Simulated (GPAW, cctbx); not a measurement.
# By hand: from a DFT structure factor to an extinction distance in BaZrO3

BaZrO3, Pm-3m (no. 221), a = 4.2244 Å, b = 4.2244 Å, c = 4.2244 Å, α = 90.00°, β = 90.00°, γ = 90.00°.

| atom | mult. | x | y | z |
| --- | --- | --- | --- | --- |
| Ba1 | 1 | 0 | 0 | 0 |
| Zr1 | 1 | 1/2 | 1/2 | 1/2 |
| O1 | 3 | 0 | 1/2 | 1/2 |

The structure was built from the perovskite structure type, with a starting volume within about 10 % of a database entry's, and then relaxed; it need not be the stable form.

A DFT run (GPAW, PBE, 550 eV, 5×5×5 k-points, Fermi–Dirac width 0.05 eV) gives the static X-ray structure factor of 111 as 30.675 e for the conventional cell; superposed free atoms give 29.671 e. **Problem.** Find the Fourier component V of the crystal potential and the two-beam extinction distance at 80 kV in both cases.

**1. Geometry**

The cell volume is Ω = 75.38 Å³ and d(111) = 2.4390 Å, so g = 1/d = 0.4100 Å⁻¹.

**2. The nuclei**

Electrons feel nuclei as well as electrons, so the nuclear charges are summed with the same phases.

Phase sums Σ exp(2πi h·x), turned so that the total is real and positive: Ba +1.000, Zr -1.000, O +3.000. Then F_Z = 56 × (+1.000) + 40 × (-1.000) + 8 × (+3.000) = 40.00 e. The electron term has the same sign for this reflection.

**3. Mott–Bethe**

Poisson's equation, term by term, gives V = (e/4πε₀)(F_Z − F)/(πΩg²), with e/4πε₀ = 14.3996 V Å.

The prefactor is 14.3996 × 2.4390²/(π × 75.38) = 0.36170 V per electron. Free atoms: (40.00 − 29.671) × 0.36170 = 3.736 V. Crystal: (40.00 − 30.675) × 0.36170 = 3.373 V. F changes by +3.38 % and V by -9.7 %: the same 1.00 e is measured against F_Z − F = 10.3 e in place of F = 29.7 e.

**4. Extinction distance**

In the two-beam case ξ = 1/(λU) with U = 2γm₀eV/h², that is ξ = 150.41 V Å²/(γλV).

At 80 kV, λ = 0.04176 Å and γ = 1.1566. Free atoms: ξ = 834 Å. Crystal: ξ = 923 Å. The thickness fringes go as sin²(πt/ξ), so the two patterns slip by a quarter of a period when t|1/ξ₁ − 1/ξ₀| = 1/4, at t ≈ 214 nm. Thermal motion, absorption and many-beam coupling, left out here, change a real pattern.

**5. Answer**

V(111) is 3.37 V against 3.74 V, and ξ is 923 against 834 Å. Limits: static atoms, two beams.

What the underlying runs cost (BaZrO3), on shared hosts:

| program | run | level | atoms | k-mesh | cutoff | hardware | wall time |
| --- | --- | --- | --- | --- | --- | --- | --- |
| GPAW | relaxation | PBE | 5 | 4×4×4 | 900 eV | 4 MPI ranks of Arm Neoverse V2 | 21 s |
| GPAW | SCF and density | PBE | 5 | 5×5×5 | 550 eV | 4 MPI ranks of Arm Neoverse V2 | 7.1 s |
| cctbx | structure factors | – | – | – | – | 1 thread of Arm Neoverse V2 | 0.24 s |

Each time is that of one step. Some steps read the files of earlier runs, which need not all be listed here.
